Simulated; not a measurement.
## Decaying states in the gap of Ba2ScNbS6

Wanted: the relaxed cell of Ba2ScNbS6, its band edges and its decay constants. It is built by putting S for O, Nb for Ta in the Ba2ScTaO6 structure of space group Fm-3m, with the volume rescaled by atomic radii. The parent structure comes from the Materials Project.

Main program and level: unnamed code; PBE DFT, plane waves, PAW files, in the first sound run; inputs show where later runs differ.

Most raw output is cut from this account.

The structure was built from a prototype and need not be the compound's stable phase.

**1. Starting point**

It takes space group Fm-3m (No. 225, cubic). Conventional cell: a = 9.014 Å, b = 9.014 Å, c = 9.014 Å, α = 90.00°, β = 90.00°, γ = 90.00°. Ba has 12 S at 3.19 Å nearest. Sc has 6 S at 2.32 Å nearest. Nb has 6 S at 2.19 Å nearest. Nearest to S lie 1 Nb at 2.19 Å and 1 Sc at 2.32 Å and 4 Ba at 3.19 Å. It derives from Ba2ScTaO6. S for O, Nb for Ta in the Ba2ScTaO6 structure of space group Fm-3m. Farther neighbours and most contacts between anions are not listed.

**2. Relaxing the new crystal**

The substituted atoms don't fit the parent's cell, so cell and atoms relax together. A small smearing keeps the run stable in case the gap closes on the way.

input.yaml reads:

```yaml
crystal:
  lattice:
    - [0.0, 4.5071160071, 4.5071160071]
    - [4.5071160071, 0.0, 4.5071160071]
    - [4.5071160071, 4.5071160071, 0.0]
  atoms:
    - { symbol: Ba, position: [0.25, 0.25, 0.25] }
    - { symbol: Ba, position: [0.75, 0.75, 0.75] }
    - { symbol: Sc, position: [0.5, 0.5, 0.5] }
    - { symbol: Nb, position: [0.0, 0.0, 0.0] }
    - { symbol: S, position: [0.757434, 0.242566, 0.242566] }
    - { symbol: S, position: [0.242566, 0.757434, 0.757434] }
    - { symbol: S, position: [0.242566, 0.757434, 0.242566] }
    - { symbol: S, position: [0.757434, 0.242566, 0.757434] }
    - { symbol: S, position: [0.242566, 0.242566, 0.757434] }
    - { symbol: S, position: [0.757434, 0.757434, 0.242566] }
kpoints:
  mp_grid: { grid: [4, 4, 4] }
scf:
  occupations: { method: gaussian, width: 0.03 }
hamiltonian:
  xc: pbe
output:
  forces: true
  stress: true
relax:
  f_tol: 0.02
  max_steps: 60
  cell: {}
```

The run is started by

```sh
dft run input.yaml --threads 2 --pin off --max-ram 4096MiB --backend cpu --events-out ev --progress --plain --runs-dir out
```

The job ended after 16 s (2 threads of Intel Xeon 6975P-C (Granite Rapids), shared host; peak memory 0.7 GiB; 30 s of CPU time).

Relaxation path:

```tsv
step	energy less that of the first step (eV)	largest force component (eV/Å)	pressure (GPa)	volume (Å³)
1	0.0000	3.2455	37.40	183.12
2	-4.6452	0.2518	12.80	211.35
3	-5.7093	0.1396	3.11	233.72
4	-5.7936	0.0377	0.53	241.40
5	-5.7963	0.0054	0.03	243.00
6*	-5.8088	0.0043	0.12	243.00
7	-5.8089	0.0003	0.00	243.39
8*	-5.8089	0.0003	0.00	243.39
```

Relaxation steps marked * repeat the geometry before them on a plane-wave basis chosen anew for their cell, so energy and pressure can jump there.

Forces are held to the 48 operations that the run works with; a distortion that breaks them can't arise in this run.

```tsv
conventional cell, symmetrised	before	after	change
a (Å)	9.014	9.911	+9.9 %
b (Å)	9.014	9.911	+9.9 %
c (Å)	9.014	9.911	+9.9 %
volume (Å³/atom)	18.31	24.34	+32.9 %
```

The atoms that moved most (Å, as changes of fractional coordinates times the final cell):

```tsv
atom	dx	dy	dz	length
S5	0.032	0.000	0.000	0.032
S7	0.000	0.032	0.000	0.032
S9	0.000	0.000	0.032	0.032
S8	0.000	-0.032	0.000	0.032
S10	0.000	0.000	-0.032	0.032
S6	-0.032	0.000	0.000	0.032
```

This step gave:

```yaml
free_energy: -24016.0829 eV
fermi_energy: 7.910 eV
pressure: 0.003057 GPa
```

The largest force component on a free atom ends at 2.5e-4 eV/Å.

**3. The bulk crystal and its band edges**

The energy window and the wavevectors of the next steps follow from the band edges, so these are searched first, off the mesh as well.

input.yaml reads:

```yaml
crystal:
  lattice:
    - [0.0, 4.9555072237, 4.9555072237]
    - [4.9555072237, 0.0, 4.9555072237]
    - [4.9555072237, 4.9555072237, 0.0]
  atoms:
    - { symbol: Ba, position: [0.25, 0.25, 0.25] }
    - { symbol: Ba, position: [0.75, 0.75, 0.75] }
    - { symbol: Sc, position: [0.5, 0.5, 0.5] }
    - { symbol: Nb, position: [0.0, 0.0, 0.0] }
    - { symbol: S, position: [0.754213321, 0.245786679, 0.245786679] }
    - { symbol: S, position: [0.245786679, 0.754213321, 0.754213321] }
    - { symbol: S, position: [0.245786679, 0.754213321, 0.245786679] }
    - { symbol: S, position: [0.754213321, 0.245786679, 0.754213321] }
    - { symbol: S, position: [0.245786679, 0.245786679, 0.754213321] }
    - { symbol: S, position: [0.754213321, 0.754213321, 0.245786679] }
kpoints:
  mp_grid: { grid: [6, 6, 6] }
  band_path: { path: [VBM, CBM], npoints: 30 }
scf:
  occupations: { method: fixed }
hamiltonian:
  xc: pbe
output:
  eigenvalues: true
  write_potential: true
  write_density: true
  volumetric_format: npy
  elf: true
```

The job ended after 11 s (2 threads; peak memory 0.7 GiB; 21 s of CPU time).

This step gave:

| Item | Value |
| --- | --- |
| free energy | -24016.1072 eV |
| Fermi energy | 7.849 eV |
| gap on the k-mesh | 0.1289 eV |
| gap on path | 0.1288 eV, by band count; negative where bands overlap |
| direct gap on path | 0.1289 eV |
| edge places on path | 0, 0.08915 1/A along the path |

Electronic bands along the path, in eV, zero at the Fermi level (highest filled level under fixed occupations); v1 is the highest filled band, c1 the lowest empty one:

```tsv
point	v4	v3	v2	v1	c1	c2	c3	c4
VBM	-0.37	0.00	0.00	0.00	0.13	0.13	0.13	2.05
halfway	-0.40	-0.02	-0.02	0.00	0.13	0.18	0.18	2.06
CBM	-0.45	-0.07	-0.07	0.00	0.13	0.30	0.30	2.08
```

Valence density in the ac plane of the cell as run, not the conventional one, at fractional y = 0.246, with atoms of Ba and S within 0.2 Å of it. It is the smooth field of the valence electrons, not physical close to the nuclei.

Ten even steps from '0' (0.1 e/Å³) to '9' (1.3 e/Å³), each cell a mean:
```
01111000000011110000
12343200000134421000
13577631000247764200
12686763000158677410
01573275200147417621
00267477310025746741
00126787310012578741
00002454210001245431
00000122100000011210
00000000000000000000
00111000000011100000
02465310000123320000
03799841000247753100
02896894100258776300
01694288300147427620
00388469510026736731
00148999610002678741
00013687410001256531
00000123200000012321
00000000000000001110
```
Columns run along a (7.0 Å), rows up along c (7.0 Å). Atoms in or near the plane, at fractional coordinates: Ba at (0.25, 0.25), S at (0.75, 0.25), S at (0.75, 0.75), S at (0.25, 0.75).

Electrostatic potential energy in the ac plane of the cell as run, not the conventional one, at fractional y = 0.246, with atoms of Ba and S within 0.2 Å of it. With pseudopotentials it is smooth inside the atoms' cores, unlike the true potential.

Values in eV, 11 rows by 16 columns, each cell a mean:
```
  9   9   7   7   9  10  10  10  10   9   7   7   9   9   7   8
  8   3 -16 -22 -12   4  11  12  11   6 -13 -22 -15   1   8   8
 10   6 -16 -25 -22 -21   3  11  11   8 -12 -26 -21 -23   1  10
 11  11   6 -11 -23 -23  -2   8   9   9   6  -8 -22 -24  -5   9
 11  11  10  10   7   5   8  10   9   9   9   9   7   5   7  10
  8   6   4   6   8  10  11  11  11  10   9  10  11  12  11  10
  5  -5 -16 -18  -9   2   9  11  11   8   0  -3   5  10  11  10
  6  -9 -27 -31 -30 -21  -3   8  10   6 -17 -27 -24  -9   8  10
  9   2 -16 -29 -31 -30 -18   2   9  10  -3 -23 -23 -27  -4  10
 11   9   4  -8 -20 -22 -15   0   8  11  10   4 -10 -13   0   9
 11  11  10   9   5   2   3   6   9  11  12  11  10   8   8  10
```
Columns run along a (7.0 Å; values clipped at the 3rd and 97th percentile), rows up along c (7.0 Å). Atoms in or near the plane, at fractional coordinates: Ba at (0.25, 0.25), S at (0.75, 0.25), S at (0.75, 0.75), S at (0.25, 0.75).

ELF in the ac plane of the cell as run, not the conventional one, at fractional y = 0.246, with atoms of Ba and S within 0.2 Å of it. It is the smooth field of the valence electrons, not physical close to the nuclei.

Ten even steps from '_' (0.02) to '@' (0.87), each cell a mean:
```
::==######==..______::**####**--........
--##@@@@@@%%**::____==%%@@@@@@%%++::__..
==%%@@@@%%@@@@**::..==%%@@@@%%@@%%++::..
--##@@##--**@@@@++..--%%@@%%==++%%%%++..
::**@@##..__**@@%%--..**@@%%::__++@@%%--
..--%%@@**::++@@@@++..--%%@@##::==%%@@**
::..++%%@@%%%%@@@@**....==%%@@%%%%@@@@##
::__..++%%@@@@@@@@**..__..==%%@@@@@@@@##
..____..==##%%%%##==..____..--**%%%%%%**
__________..==++--::............--====::
__--++**==..________::==****++--....____
..**@@@@@@##==______--##@@@@@@%%++::____
::%%@@@@%%@@@@++____++%%@@@@@@@@@@**::__
..##@@##::==@@@@==__==%%@@%%++**@@@@**..
__++@@##____==@@##....##@@%%::__**@@%%==
..::##@@++__::%%@@==__==%%@@**..--%%@@##
::__--%%@@####@@@@**__..++%%@@####@@@@##
::____--##@@@@@@@@++____..++%%@@@@@@@@##
..______::++##%%**--______..--**##%%##==
....::::..__..::..____..::::..::--==--::
```
Columns run along a (7.0 Å), rows up along c (7.0 Å). Atoms in or near the plane, at fractional coordinates: Ba at (0.25, 0.25), S at (0.75, 0.25), S at (0.75, 0.75), S at (0.25, 0.75).

The searched edges give 0.129 eV, as on the mesh.

**4. Decaying states in the gap, plane (001), k-mesh 6×6×6**

This step: PBE DFT, plane waves, PAW files; complex bands by layer matching along the plane's normal.

The same crystal is laid in a cell whose first two vectors span the (001) plane (indices of the standard conventional cell, whose axes can be ordered otherwise than in the bulk input). At fixed energy and wavevector in the plane the solver finds all kz, real and complex. A few wavevectors are listed, (0, 0) and (-0.0703, -0.0703) in units of the plane's reciprocal vectors; the slowest state needn't be among them.

input.yaml reads:

```yaml
crystal:
  lattice:
    - [7.008145524, 0.0, 0.0]
    - [0.0, 7.008145524, 0.0]
    - [3.504072762, 3.504072762, 4.955507224]
  atoms:
    - { symbol: Ba, position: [0.25, 0.75, 0.5] }
    - { symbol: Ba, position: [0.75, 0.25, 0.5] }
    - { symbol: Sc, position: [0.5, 0.5, 0.0] }
    - { symbol: Nb, position: [0.0, 0.0, 0.0] }
    - { symbol: S, position: [0.245786679, 0.754213321, 0.0] }
    - { symbol: S, position: [0.754213321, 0.245786679, 0.0] }
    - { symbol: S, position: [0.245786679, 0.245786679, 0.0] }
    - { symbol: S, position: [0.754213321, 0.754213321, 0.0] }
    - { symbol: S, position: [0.754213321, 0.754213321, 0.491573358] }
    - { symbol: S, position: [0.245786679, 0.245786679, 0.508426642] }
kpoints:
  mp_grid: { grid: [6, 6, 6] }
scf:
  occupations: { method: fixed }
hamiltonian:
  xc: pbe
output:
  eigenvalues: true
  transmission:
    leads: [[0, 0]]
    kpoints: [[0.0, 0.0], [-0.0703, -0.0703]]
    e_range: [-1.0, 1.13]
    de: 0.05
```

Run time: 2.2 min. Hardware: 2 threads; peak memory 1.7 GiB.

Numbers from this step:

| Item | Value |
| --- | --- |
| level to which the leads are filled | 0.06445 eV from the Fermi level |
| decay constant at the filling level, zone centre | 0.05156 Å⁻¹ |
| decay constant at the filling level, slowest listed point | 0.0516 Å⁻¹ |

K parallel (0, 0); values up to 1.5 1/Å, a degenerate pair printed once or twice; energies at which all values exceed this have no row. Table of Im kz of the slowest decaying states by energy, zero at the highest filled level on the SCF mesh:

```tsv
energy (eV)	decay 1 (Å⁻¹)	decay 2 (Å⁻¹)	decay 3 (Å⁻¹)	decay 4 (Å⁻¹)
-1.000	0.146	0.194	0.233	0.325
-0.900	0.169	0.215	0.220	0.237
-0.850	0.121	0.179	0.231	0.239
-0.750	0.202	0.242	0.250	0.419
-0.650	0.230	0.245	0.265	0.420
-0.600	0.246	0.248	0.271	0.420
-0.500	0.248	0.282	0.288	0.420
-0.400	0.250	0.291	0.327	0.420
-0.350	0.0333	0.0389	0.251	0.295
-0.250	0.0719	0.0740	0.252	0.302
-0.150	0.0775	0.0971	0.252	0.288
-0.100	0.0755	0.0820	0.106	0.252
0.000	5.0e-4	0.0021	0.0631	0.121
0.100	0.0324	0.103	0.133	0.252
0.200	0.142	0.143	0.251	0.318
0.250	0.146	0.159	0.251	0.318
0.350	0.153	0.185	0.250	0.318
0.450	0.159	0.207	0.248	0.318
0.500	0.161	0.217	0.247	0.317
0.600	0.165	0.235	0.245	0.316
0.700	0.168	0.242	0.250	0.313
0.750	0.169	0.241	0.257	0.311
0.850	0.170	0.238	0.270	0.308
0.950	0.170	0.235	0.282	0.303
1.000	0.170	0.233	0.287	0.300
1.100	0.168	0.229	0.294	0.297
```

K parallel (0, 0). The Re kz of states that move upwards by energy, zero at the highest filled level on the SCF mesh:

```tsv
energy (eV)	channel 1 (Å⁻¹)	channel 2 (Å⁻¹)	channel 3 (Å⁻¹)	channel 4 (Å⁻¹)	channel 5 (Å⁻¹)
-1.000	-0.378	-0.378	-0.199	-	-
-0.850	-0.338	-0.338	-0.167	-	-
-0.700	-0.342	-0.342	-0.288	-0.288	-0.134
-0.550	-0.267	-0.267	-0.164	-0.164	-0.0948
-0.400	-0.221	-0.221	-0.0451	-0.0451	-0.0352
-0.250	-0.171	-0.171	-	-	-
-0.100	-0.106	-0.106	-	-	-
0.000	-	-	-	-	-
0.050	-	-	-	-	-
0.200	0.0543	0.0543	-	-	-
0.350	0.104	0.104	-	-	-
0.500	0.144	0.144	-	-	-
0.650	0.181	0.181	-	-	-
0.800	0.217	0.217	-	-	-
0.950	0.254	0.254	-	-	-
1.100	0.292	0.292	-	-	-
```

K parallel (-0.0703, -0.0703); values up to 1.5 1/Å, a degenerate pair printed once or twice; energies at which all values exceed this have no row. The Im kz of the slowest decaying states by energy, zero at the highest filled level on the SCF mesh:

```tsv
energy (eV)	decay 1 (Å⁻¹)	decay 2 (Å⁻¹)	decay 3 (Å⁻¹)	decay 4 (Å⁻¹)
-1.000	0.165	0.179	0.189	0.205
-0.900	0.209	0.219	0.239	0.409
-0.800	0.239	0.242	0.252	0.405
-0.700	0.245	0.270	0.291	0.398
-0.600	0.247	0.304	0.329	0.382
-0.500	0.0333	0.249	0.305	0.364
-0.350	0.0690	0.0847	0.252	0.294
-0.250	0.0813	0.105	0.253	0.296
-0.150	0.0817	0.0850	0.115	0.253
-0.050	0.0505	0.0709	0.120	0.131
0.000	0.0263	0.0640	0.0910	0.120
0.050	0.0521	0.0836	0.118	0.119
0.150	0.112	0.134	0.158	0.253
0.250	0.0680	0.126	0.167	0.188
0.350	0.143	0.200	0.212	0.251
0.450	0.152	0.221	0.233	0.249
0.600	0.162	0.246	0.249	0.260
0.700	0.165	0.244	0.266	0.275
0.800	0.168	0.241	0.281	0.288
0.900	0.169	0.238	0.296	0.300
1.000	0.170	0.235	0.302	0.309
1.100	0.169	0.231	0.297	0.322
```

K parallel (-0.0703, -0.0703). Re kz of states that move upwards against energy, zero at the highest filled level on the SCF mesh:

```tsv
energy (eV)	channel 1 (Å⁻¹)	channel 2 (Å⁻¹)	channel 3 (Å⁻¹)	channel 4 (Å⁻¹)	channel 5 (Å⁻¹)
-1.000	-0.377	-0.374	-0.191	-	-
-0.850	-0.406	-0.375	-0.334	-0.321	-0.151
-0.700	-0.305	-0.300	-0.231	-0.197	-0.103
-0.550	-0.262	-0.254	-0.126	-0.0923	-0.0297
-0.400	-0.217	-0.206	-	-	-
-0.250	-0.164	-0.148	-	-	-
-0.100	-0.307	-0.0818	-0.0576	-	-
0.000	-	-	-	-	-
0.050	-	-	-	-	-
0.200	0.0547	-	-	-	-
0.350	0.0641	0.104	-	-	-
0.500	0.130	0.144	-	-	-
0.650	0.176	0.181	-	-	-
0.800	0.218	0.218	-	-	-
0.950	0.255	0.259	-	-	-
1.100	0.293	0.301	-	-	-
```

At the listed wavevectors the last open channel is at -0.05 eV and the next at +0.15 eV on the grid. At +0.05 eV, the grid energy nearest the filling level (the middle of the gap on the SCF mesh), the slowest state at the listed wavevectors decays with κ = 0.0516 Å⁻¹, its amplitude falling by e over 19 Å. Through 1 nm of this crystal that state's transmission falls by exp(−2 × 0.0516 Å⁻¹ × 10 Å) = 0.36.

**5. Decay over the two-dimensional zone**

The listed points could miss the slowest state, so one energy near mid-gap is solved on a mesh of 8×8.

Changes to input.yaml since step 4:

```diff
@@ -24,6 +24,2 @@
   eigenvalues: true
-  transmission:
-    leads: [[0, 0]]
-    kpoints: [[0.0, 0.0], [-0.0703, -0.0703]]
-    e_range: [-1.0, 1.13]
-    de: 0.05
+  transmission: { leads: [[0, 0]], kmesh: [8, 8], e_range: [0.06, 0.07], de: 0.05 }
```

It took 73 s on 2 threads; peak memory 2.1 GiB; 2.3 min of CPU time.

Numbers from this step:

```
least decay constant on the mesh : 0.0486 Å⁻¹
```

Slowest decay constant (1/Å; 0 where a channel is open) over k1 and k2. At 0.0600 eV from the Fermi level.

Ten even steps from '0' (0.049) to '9' (0.283):
```
30357530
63034303
95302035
97420247
95302035
63034303
30357530
03699963
```
Columns: k1 (b1) from -0.5 to 0.375; rows upwards: k2 (b2) from -0.5 to 0.375.

The least value on the mesh is 0.0486 Å⁻¹ at +0.06 eV. At that energy the listed points give about 0.0477 Å⁻¹ by interpolation, so the mesh holds no clearly slower state.

(Part 1 of 2 ends here.)

[Logs are printed without paths, hosts, clocks, repeated set-up lines and the standing remarks that a program may print on its own settings, such as how far it seeks lower states.]

[Hosts, paths, dates, database ids (printed as entryN), source tags and the programs' standing remarks are cut or masked in the printed files.]
